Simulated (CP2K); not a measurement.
# Core excitations of nitrosoethylene

Aim: the absorption lines of gas-phase nitrosoethylene (C K and N K edges), atom by atom, and how they depend on functional, basis and the core-level correction.

Main program and level: CP2K 2026.2; linear-response TDDFT with core-valence separation, all-electron GAPW.

### Step 1. The starting structure

Bond lengths: C1–C2 1.340 Å, C2–N3 1.335 Å, N3–O4 1.237 Å, C1–H5 1.086 Å, C1–H6 1.084 Å, C2–H7 1.087 Å. Angles: C1–C2–N3 126.2°, C1–C2–H7 118.2°, N3–C2–H7 115.6°, C2–C1–H5 122.2°, C2–C1–H6 120.4°, H5–C1–H6 117.3°, C2–N3–O4 116.6°.

### Step 2. Geometry

The start structure is a rough guess, built from the bonding pattern.

run.inp reads:

```
&GLOBAL
  PROJECT mol
  RUN_TYPE GEO_OPT
  PRINT_LEVEL LOW
  PREFERRED_DIAG_LIBRARY SCALAPACK
&END GLOBAL
&MOTION
  &GEO_OPT
    OPTIMIZER BFGS
    MAX_ITER 60
    MAX_FORCE 6.0E-4
    MAX_DR 6.0E-3
    RMS_DR 3.0E-3
  &END GEO_OPT
&END MOTION
&FORCE_EVAL
  &DFT
    BASIS_SET_FILE_NAME BASIS_MOLOPT_UZH
    POTENTIAL_FILE_NAME POTENTIAL_UZH
    CHARGE 0
    &MGRID
      CUTOFF 320
      REL_CUTOFF 40
    &END MGRID
    &SCF
      EPS_SCF 1.0E-6
      MAX_SCF 60
    &END SCF
    &XC
      &XC_FUNCTIONAL PBE
      &END XC_FUNCTIONAL
    &END XC
  &END DFT
  &SUBSYS
    &CELL
      ABC 11 11 11
      PERIODIC XYZ
    &END CELL
    &TOPOLOGY
      &CENTER_COORDINATES
      &END CENTER_COORDINATES
    &END TOPOLOGY
    &COORD
      C    -0.849900    0.132900   -0.205000
      C     0.245600   -0.521900    0.204500
      N     1.478100   -0.017400    0.292400
      O     1.615500    1.166600   -0.036600
      H    -0.821300    1.173700   -0.512200
      H    -1.809800   -0.370300   -0.240400
      H     0.141800   -1.563500    0.497300
    &END COORD
    &KIND C
      BASIS_SET TZV2P-MOLOPT-PBE-GTH-q4
      POTENTIAL GTH-PBE-q4
    &END KIND
    &KIND N
      BASIS_SET TZV2P-MOLOPT-PBE-GTH-q5
      POTENTIAL GTH-PBE-q5
    &END KIND
    &KIND O
      BASIS_SET TZV2P-MOLOPT-PBE-GTH-q6
      POTENTIAL GTH-PBE-q6
    &END KIND
    &KIND H
      BASIS_SET TZV2P-MOLOPT-PBE-GTH-q1
      POTENTIAL GTH-PBE-q1
    &END KIND
  &END SUBSYS
&END FORCE_EVAL
```

Command:

```
$ OMP_NUM_THREADS=2 cp2k.psmp -i run.inp -o run.out
```

Numbers of over 12 decimals in the logs are rounded to 6 here.

The log of the run:

```text
 [... set-up and first SCF ...]
    18 DIIS/Diag.  0.10E-05    0.6     0.00000097       -39.0034206357 -3.67E-12
  *** SCF run converged in    18 steps ***
  Electronic density on regular grids:        -21.9999999998        0.0000000002
  Core density on regular grids:               21.9999999988       -0.0000000012
  Total charge density on r-space grids:       -0.0000000010
  Total charge density g-space grids:          -0.0000000010
  Overlap energy of the core charge distribution:               1.9528e-06
[...]
Total charge density on r-space grids:        0.0000000875
  Total charge density g-space grids:           0.0000000875
  Overlap energy of the core charge distribution:               1.73777e-06
  Self energy of the core charge distribution:                -97.271522
  Core Hamiltonian energy:                                     28.638615
  Hartree energy:                                              40.042867
  Exchange-correlation energy:                                -10.422596
  Total energy:                                               -39.012634
 ENERGY| Total FORCE_EVAL ( QS ) energy [hartree]            -39.012634
```

The job ended after 5.9 min (2 threads of Arm Neoverse V2, shared host; peak memory 0.74 GiB).

The optimisation converged. Bond lengths (Å): C1–C2 1.341, C2–N3 1.448, N3–O4 1.231, C–H 1.089 to 1.091.

### Step 3. C K edge, PBEh(45%), aug-cc-pVDZ

One atom of each bonding pattern is excited: C1 (bonded to C and 2 H) and C2 (bonded to C, N and H).

run.inp reads:

```
&GLOBAL
  PROJECT mol
  RUN_TYPE ENERGY
  PRINT_LEVEL LOW
  PREFERRED_DIAG_LIBRARY SCALAPACK
&END GLOBAL
&FORCE_EVAL
  &DFT
    BASIS_SET_FILE_NAME EMSL_BASIS_SETS
    POTENTIAL_FILE_NAME POTENTIAL
    AUTO_BASIS RI_XAS MEDIUM
    CHARGE 0
    &MGRID
      CUTOFF 300
      REL_CUTOFF 50
      NGRIDS 5
    &END MGRID
    &QS
      METHOD GAPW
    &END QS
    &POISSON
      PERIODIC NONE
      PSOLVER WAVELET
    &END POISSON
    &SCF
      SCF_GUESS ATOMIC
      EPS_SCF 1.0E-07
      MAX_SCF 60
    &END SCF
    &XC
      &XC_FUNCTIONAL
        &HYB_GGA_XC_PBEH
          _BETA 0.45
        &END HYB_GGA_XC_PBEH
      &END XC_FUNCTIONAL
      &HF
        FRACTION 0.45
        &MEMORY
          MAX_MEMORY 4800
        &END MEMORY
      &END HF
    &END XC
    &XAS_TDP
      &DONOR_STATES
        DEFINE_EXCITED BY_INDEX
        ATOM_LIST 1 2
        STATE_TYPES 1s 1s
        N_SEARCH 4
        LOCALIZE
      &END DONOR_STATES
      TAMM_DANCOFF T
      N_EXCITED 30
      GRID C 150 200
      &KERNEL
        RI_REGION 3
        &XC_FUNCTIONAL
          &HYB_GGA_XC_PBEH
            _BETA 0.45
          &END HYB_GGA_XC_PBEH
        &END XC_FUNCTIONAL
        &EXACT_EXCHANGE
          FRACTION 0.45
        &END EXACT_EXCHANGE
      &END KERNEL
    &END XAS_TDP
    &LOCALIZE
    &END LOCALIZE
  &END DFT
  &SUBSYS
    &CELL
      ABC 12 12 12
      PERIODIC NONE
    &END CELL
    &TOPOLOGY
      &CENTER_COORDINATES
      &END CENTER_COORDINATES
    &END TOPOLOGY
    &COORD
      C    -0.868880    0.072707   -0.279190
      C     0.173207   -0.471189    0.366650
      N     1.529539    0.006016    0.191568
      O     1.626345    1.200812   -0.086764
      H    -0.720084    0.960392   -0.895301
      H    -1.862804   -0.369672   -0.232948
      H     0.122677   -1.399067    0.935985
    &END COORD
    &KIND C
      BASIS_SET aug-cc-pVDZ
      POTENTIAL ALL
    &END KIND
    &KIND N
      BASIS_SET aug-cc-pVDZ
      POTENTIAL ALL
    &END KIND
    &KIND O
      BASIS_SET aug-cc-pVDZ
      POTENTIAL ALL
    &END KIND
    &KIND H
      BASIS_SET aug-cc-pVDZ
      POTENTIAL ALL
    &END KIND
  &END SUBSYS
&END FORCE_EVAL
```

The log of the run:

```text
[banner, memory and clock lines left out]
 [... set-up lines ...]
 [... banner ...]
 TOTAL NUMBERS AND MAXIMUM NUMBERS
  Total number of            - Atomic kinds:                                   4
                             - Atoms:                                          7
                             - Shell sets:                                    47
                             - Shells:                                        51
                             - Primitive Cartesian functions:                 89
                             - Cartesian basis functions:                    127
                             - Spherical basis functions:                    119
  Maximum angular momentum of the orbital basis functions:                     2
 SCF PARAMETERS         Density guess:                                    ATOMIC
                        max_scf:                                              60
                        max_scf_history:                                       0
                        max_diis:                                              4
                        eps_scf:                                        1.00E-07
                        eps_scf_history:                                0.00E+00
                        eps_diis:                                       1.00E-01
                        eps_eigval:                                     1.00E-05
                        level_shift [a.u.]:                             0.000000
                        Mixing method:                           DIRECT_P_MIXING
                        No outer SCF
 Extrapolation method: initial_guess
 Number of electrons:                                                         30
 Number of occupied orbitals:                                                 15
 Number of molecular orbitals:                                                15
 Number of orbital functions:                                                119
 Number of independent orbital functions:                                    119
 SCF WAVEFUNCTION OPTIMIZATION
  Step     Update method      Time    Convergence         Total energy    Change
     1 P_Mix/Diag. 0.40E+00    5.4     0.50846452      -208.4325656127 -2.08E+02
     2 P_Mix/Diag. 0.40E+00    1.4     0.22970640      -207.9973968844  4.35E-01
     3 P_Mix/Diag. 0.40E+00    1.4     0.13637472      -207.8169322264  1.80E-01
     4 P_Mix/Diag. 0.40E+00    1.4     0.08127497      -207.7390077334  7.79E-02
     5 DIIS/Diag.  0.65E-02    1.4     0.08715906      -207.7035896554  3.54E-02
     6 DIIS/Diag.  0.64E-02    1.4     0.02585037      -207.6673817990  3.62E-02
     7 DIIS/Diag.  0.15E-01    1.4     0.04242375      -207.6668771054  5.05E-04
     8 DIIS/Diag.  0.98E-03    1.4     0.00342438      -207.6674949805 -6.18E-04
     9 DIIS/Diag.  0.38E-03    1.4     0.00094791      -207.6674987887 -3.81E-06
    10 DIIS/Diag.  0.15E-03    1.4     0.00012127      -207.6674992100 -4.21E-07
    11 DIIS/Diag.  0.11E-03    1.5     0.00015427      -207.6674992958 -8.58E-08
    12 DIIS/Diag.  0.81E-04    1.4     0.00005388      -207.6674993584 -6.26E-08
    13 DIIS/Diag.  0.69E-04    1.4     0.00009906      -207.6674993718 -1.34E-08
    14 DIIS/Diag.  0.27E-04    1.4     0.00004034      -207.6674993888 -1.70E-08
[...]
23 DIIS/Diag.  0.51E-06    1.4     0.00000045      -207.6674993936 -2.22E-12
    24 DIIS/Diag.  0.79E-06    1.5     0.00000031      -207.6674993936 -2.84E-13
    25 DIIS/Diag.  0.20E-06    1.5     0.00000012      -207.6674993936 -5.68E-13
    26 DIIS/Diag.  0.14E-06    1.4     0.00000013      -207.6674993936  5.68E-14
    27 DIIS/Diag.  0.90E-07    1.5     0.00000002      -207.6674993936 -8.53E-14
  *** SCF run converged in    27 steps ***
  Electronic density on regular grids:        -22.5664269361        7.4335730639
  Core density on regular grids:               30.0000000000       -0.0000000000
  Hard and soft densities (Lebedev):         -129.6352086001     -122.2016353058
  Total Rho_soft + Rho1_hard - Rho1_soft      -30.0000002304
  Total charge density (r-space):              -0.0000002304
  Total Rho_soft + Rho0_soft (g-space):        -0.0000002806
  Overlap energy of the core charge distribution:               6.64373e-06
  Self energy of the core charge distribution:               -183.166612
  Core Hamiltonian energy:                                    -27.477417
  Hartree energy:                                              63.402259
  Exchange-correlation energy:                                 -6.359565
  Hartree-Fock Exchange energy:                               -11.734005
  GAPW| Exc from hard and soft atomic rho1:                    -8.962865
  GAPW| local Eh = 1 center integrals:                        -33.369301
  Total energy:                                              -207.667499
  !===========================================================================!
  !                              XAS TDP                                      !
  !    Starting TDDFPT driven X-rays absorption spectroscopy calculations     !
  !===========================================================================!
  # Create and initialize the XAS_TDP environment
 LOCALIZE| The spread relative to a set of orbitals is computed
 LOCALIZE| Orbitals to be localized: Those with index between          1 and        4
 LOCALIZE| Spread defined by the Berry phase operator
 LOCALIZE| Optimal unitary transformation generated by Jacobi algorithm
  XAS_TDP| Reference calculation: Restricted Closed-Shell Kohn-Sham
  XAS_TDP| Tamm-Dancoff Approximation (TDA): On
  XAS_TDP| Transition Dipole Representation: VELOCITY
  XAS_TDP| EPS_PGF_XAS: 1.0E-05 (= EPS_PGF_ORB)
  XAS_TDP| EPS_FILTER: 1.0E-10
  XAS_TDP| Radial Grid(s) Info: Kind,  na,  nr
                                   C, 150, 200
  XAS_TDP| RI Region's Radius:  3.00 Ang
  XAS_TDP| XC Kernel Functional(s) used for the kernel:
 [... set-up lines ...]
  XAS_TDP| Exact Exchange Kernel: Yes
  EXACT_EXCHANGE| Scale: 0.450
  EXACT_EXCHANGE| Potential : Coulomb
  EXACT_EXCHANGE| EPS_SCREENING: 1.0E-08
  XAS_TDP| Overlap matrix occupation:  1.00
  # Localizing core orbitals for better identification
    Spread Functional     sum_in -w_i ln(|z_in|^2)    sum_in w_i(1-|z_in|^2)
                          sum_in w_i(1-|z_in|^2)/n
    Initial Spread (Berry) :                 0.3736538264        0.3731499699
                                             0.0932874925
    Localization by iterative Jacobi rotation
    Localization  for spin   1 converged in      2 iterations
    Spread Functional     sum_in -w_i ln(|z_in|^2)    sum_in w_i(1-|z_in|^2)
                          sum_in w_i(1-|z_in|^2)/n
    Total Spread (Berry) :                   0.3211413844        0.3207929775
                                             0.0801982444
  # Diagonalize localized MOs wrt the KS matrix in the subspace of each excited
    atom for better donor state identification.
  # Assign the relevant subset of the    4  lowest energy MOs to excited atoms
                    Associated    Associated        Distance to   MO spread (Ang^2)
  Spin  MO index    atom index     atom kind    MO center (Ang)   -w_i ln(|z_ij|^2)
     1         3             2             C          4.015E-05           2.756E-02
     1         4             1             C          1.220E-05           2.756E-02
  # Integrating the xc kernel on the atomic grids ...
      Excited atom, natoms in RI_REGION:
                 1                    7
                 2                    7
  # Computing the RI 3-center Coulomb integrals ...
  # Computing the RI 3-center Exchange integrals for batch    1(/   1) of 2 atoms of kind: C
  # Start of calculations for donor state of type 1s for atom   1 of kind C
    The following localized MO(s) have been associated with the donor state(s)
    based on the overlap with the components of a minimal STO basis:
                                             Spin   MO index     overlap(sum)
                                                1          4          0.99034
    The next best overlap for spin 1 is 0.00000 for MO with index    1
    Mulliken population analysis retricted to the associated MO(s) yields:
                                                  Spin  MO index     charge
                                                     1         4      0.990
    Calculations done:
    First singlet XAS excitation energy (eV):                279.924160
  # Start of calculations for donor state of type 1s for atom   2 of kind C
    The following localized MO(s) have been associated with the donor state(s)
    based on the overlap with the components of a minimal STO basis:
                                             Spin   MO index     overlap(sum)
                                                1          3          0.99056
    The next best overlap for spin 1 is 0.00000 for MO with index    1
    Mulliken population analysis retricted to the associated MO(s) yields:
                                                  Spin  MO index     charge
                                                     1         3      0.990
    Calculations done:
    First singlet XAS excitation energy (eV):                280.863526
  !===========================================================================!
  !     End of TDDFPT driven X-rays absorption spectroscopy calculations      !
  !===========================================================================!
 ENERGY| Total FORCE_EVAL ( QS ) energy [hartree]           -207.667499
```

It took 50 s on 2 threads; peak memory 1.2 GiB; 84 s of CPU time.

119 basis functions. The leading line of an atom is its first one with 35 % of the strongest within 2.5 eV of its lowest line over the strength cut. The first lines with a strength over 0.0015, states within 0.01 eV together:

```csv
atom,energy (eV),states,"strength, one atom"
C1 (bonded to C and 2 H),279.92,1,0.0497
,284.37,1,0.0075
,284.92,1,0.0101
,285.53,1,0.0154
,286.30,1,0.0051
,286.55,1,0.0064
,287.00,1,0.0026
"C2 (bonded to C, N and H)",280.86,1,0.0218
,283.01,1,0.0353
,285.16,1,0.0162
,286.12,1,0.0032
,286.72,1,0.0024
,286.85,1,0.0044
,286.93,1,0.0069
```

On this uncorrected scale the thresholds (GW2X ionisation energy less its shift, from the run below) lie at C1 287.1 and C2 287.3 eV; lines above them are discretised continuum.

Broadened with Gaussians of full width 0.5 eV, alike atoms added (oscillator strength per eV; rows of zeros left out):

```csv
E (eV),sum,C1,C2
279.25,0.001,0.001,0.000
279.50,0.013,0.013,0.000
279.75,0.067,0.067,0.000
280.00,0.087,0.087,0.000
280.25,0.030,0.029,0.001
280.50,0.012,0.002,0.010
280.75,0.035,0.000,0.035
281.00,0.033,0.000,0.033
281.25,0.008,0.000,0.008
282.50,0.004,0.000,0.004
282.75,0.032,0.000,0.032
283.00,0.066,0.000,0.066
283.25,0.035,0.000,0.035
283.50,0.005,0.000,0.005
284.00,0.003,0.003,0.000
284.25,0.012,0.012,0.000
284.50,0.015,0.014,0.000
284.75,0.022,0.017,0.005
285.00,0.042,0.019,0.023
285.25,0.045,0.018,0.027
285.50,0.037,0.029,0.008
285.75,0.019,0.017,0.002
286.00,0.012,0.007,0.005
286.25,0.019,0.014,0.006
286.50,0.026,0.018,0.008
286.75,0.032,0.011,0.021
287.00,0.029,0.008,0.021
287.25,0.026,0.012,0.013
287.50,0.035,0.017,0.018
287.75,0.027,0.010,0.017
288.00,0.029,0.014,0.014
288.25,0.037,0.019,0.018
288.50,0.028,0.011,0.018
288.75,0.028,0.010,0.018
289.00,0.021,0.009,0.013
289.25,0.009,0.005,0.004
289.50,0.008,0.003,0.005
289.75,0.008,0.001,0.008
290.00,0.012,0.000,0.012
290.25,0.014,0.001,0.013
290.50,0.008,0.001,0.007
290.75,0.009,0.003,0.006
291.00,0.013,0.009,0.003
291.25,0.010,0.009,0.001
291.50,0.006,0.005,0.001
291.75,0.013,0.007,0.006
292.00,0.027,0.005,0.022
292.25,0.034,0.009,0.025
292.50,0.038,0.019,0.019
292.75,0.044,0.014,0.029
293.00,0.051,0.023,0.028
293.25,0.057,0.039,0.017
293.50,0.035,0.023,0.012
293.75,0.032,0.015,0.018
```

### Step 4. GW2X correction, C K edge

Changed: GW2X switched on. The orbitals of the earlier run with this functional and basis are copied in, so most of the SCF is skipped.

run.inp: that of step 3 with these lines changed.

```diff
@@ -25,3 +25,3 @@
     &SCF
-      SCF_GUESS ATOMIC
+      SCF_GUESS RESTART
       EPS_SCF 1.0E-07
@@ -64,2 +64,4 @@
       &END KERNEL
+      &GW2X
+      &END GW2X
     &END XAS_TDP
```

The log of the run:

```text
 [... SCF ...]
 Total energy:                                              -207.667499
 [...]
  # Start of calculations for donor state of type 1s for atom   1 of kind C
    The following localized MO(s) have been associated with the donor state(s)
    based on the overlap with the components of a minimal STO basis:
                                             Spin   MO index     overlap(sum)
                                                1          4          0.99034
    The next best overlap for spin 1 is 0.00000 for MO with index    1
    Mulliken population analysis retricted to the associated MO(s) yields:
                                                  Spin  MO index     charge
                                                     1         4      0.990
    - GW2X correction for donor MO with spin  1 and MO index    4:
                             iteration                convergence (eV)
                                     1                       10.844685
                                     2                        2.106252
                                     3                        0.030035
                                     4                        0.000005
      Final GW2X shift for this donor MO (eV):   6.125383
    Calculations done:
    First singlet XAS excitation energy (eV):                286.049544
    Ionization potentials for XPS (GW2X):                    293.238521
  # Start of calculations for donor state of type 1s for atom   2 of kind C
    The following localized MO(s) have been associated with the donor state(s)
    based on the overlap with the components of a minimal STO basis:
                                             Spin   MO index     overlap(sum)
                                                1          3          0.99056
    The next best overlap for spin 1 is 0.00000 for MO with index    1
    Mulliken population analysis retricted to the associated MO(s) yields:
                                                  Spin  MO index     charge
                                                     1         3      0.990
    - GW2X correction for donor MO with spin  1 and MO index    3:
                             iteration                convergence (eV)
                                     1                       11.264236
                                     2                        1.813564
                                     3                        0.019797
                                     4                        0.000002
      Final GW2X shift for this donor MO (eV):   6.009196
    Calculations done:
    First singlet XAS excitation energy (eV):                286.872720
    Ionization potentials for XPS (GW2X):                    293.345726
  !===========================================================================!
  !     End of TDDFPT driven X-rays absorption spectroscopy calculations      !
  !===========================================================================!
 ENERGY| Total FORCE_EVAL ( QS ) energy [hartree]           -206.686631
```

Elapsed: 14 s, on 2 threads; peak memory 1.2 GiB; 23 s of CPU time.

The closing ENERGY line (-206.687 Ha) differs from the SCF total energy (-207.667 Ha); it is printed after the GW2X step and isn't used here.

Against PBEh(45%) in aug-cc-pVDZ, the leading lines move by +6.13 eV (C1, to 286.05) and +6.01 eV (C2, to 286.87).

```csv
atom,GW2X shift (eV),core ionisation energy (eV),leading line (eV),term value (eV)
C1,6.13,293.24,286.05,7.19
C2,6.01,293.35,286.87,6.48
```

[end of part 1 of 2]

[Banner, clock and machine lines of the logs are left out without a mark of their own.]

[Logs are printed without paths, hosts, clocks, repeated set-up lines and the standing remarks that a program may print on its own settings, such as how far it seeks lower states.]

[Hosts, paths, dates, database ids (printed as entryN), source tags and the programs' standing remarks are cut or masked in the printed files.]
